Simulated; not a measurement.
Entries from a set of simulations; values are calculated unless marked as measured.

```
Simulated STM of Au(111)-(2x2)-Sb surface alloy
1.0
     5.76999    0.00000    0.00000
     2.88500    4.99696    0.00000
     0.00000    0.00000   24.41477
Au Sb
15 1
Direct
  0.00000 0.00000 0.34815
  0.00000 0.50000 0.34815
  0.50000 0.00000 0.34815
  0.50000 0.50000 0.34815
  0.16667 0.16667 0.44463
  0.16667 0.66667 0.44463
  0.66667 0.16667 0.44463
  0.66667 0.66667 0.44463
  0.33509 0.33509 0.53932
  0.33509 0.82982 0.53932
  0.82982 0.33509 0.53932
  0.83333 0.83333 0.53880
  0.99963 0.99963 0.63466
  0.99963 0.50075 0.63466
  0.50075 0.99963 0.63466
  0.50000 0.50000 0.64684
# method: plane-wave DFT, LDA, built-in PAW; Tersoff-Hamann images (and 1 further level or step)
# program: unnamed code
# settings of one run: cutoff 420 eV, 12×12×1 k-mesh, Fermi-Dirac occupations, smearing width 0.05 eV, surface Au(111)-(2x2)-Sb surface alloy, biases (-0.2, -0.7, -1.5, 0.2, 0.7, 1.5) V, heights (3, 5) Å, PAW set soft 2
# cost: 4 runs, 14 min in all on 4 threads of Arm Neoverse V2, shared host (the runs of this entry)
# notes: The program’s warnings: xc potential rough in thin density. The in-plane cell was held at the value typed in, not relaxed. Spin-orbit coupling is left out, which matters for the bands of elements this heavy.
# work function: 4.99 eV
# filled states, sample bias -0.2 V, setpoint the mean density at 3 Å: corrugation 0.99 Å, highest over Sb
# filled states, sample bias -0.2 V, setpoint the mean density at 5 Å: corrugation 0.49 Å, highest over Sb
# filled states, sample bias -0.7 V, setpoint the mean density at 3 Å: corrugation 0.68 Å, highest over Sb
# filled states, sample bias -0.7 V, setpoint the mean density at 5 Å: corrugation 0.36 Å, highest over Sb
# filled states, sample bias -1.5 V, setpoint the mean density at 3 Å: corrugation 0.51 Å, highest over Sb
# filled states, sample bias -1.5 V, setpoint the mean density at 5 Å: corrugation 0.25 Å, highest over Sb
# empty states, sample bias +0.2 V, setpoint the mean density at 3 Å: corrugation 0.24 Å, highest 1.6 Å off the nearest upper atom (Au)
# empty states, sample bias +0.2 V, setpoint the mean density at 5 Å: corrugation 0.17 Å, highest over Sb
# empty states, sample bias +0.7 V, setpoint the mean density at 3 Å: corrugation 0.44 Å, highest over Sb
# empty states, sample bias +0.7 V, setpoint the mean density at 5 Å: corrugation 0.21 Å, highest over Sb
# empty states, sample bias +1.5 V, setpoint the mean density at 3 Å: corrugation 0.59 Å, highest over Sb
# empty states, sample bias +1.5 V, setpoint the mean density at 5 Å: corrugation 0.34 Å, highest over Sb
```

[Logs are printed without paths, hosts, clocks, repeated set-up lines and the standing remarks that a program may print on its own settings, such as how far it seeks lower states.]

[Hosts, paths, dates, database ids (printed as entryN), source tags and the programs' standing remarks are cut or masked in the printed files.]
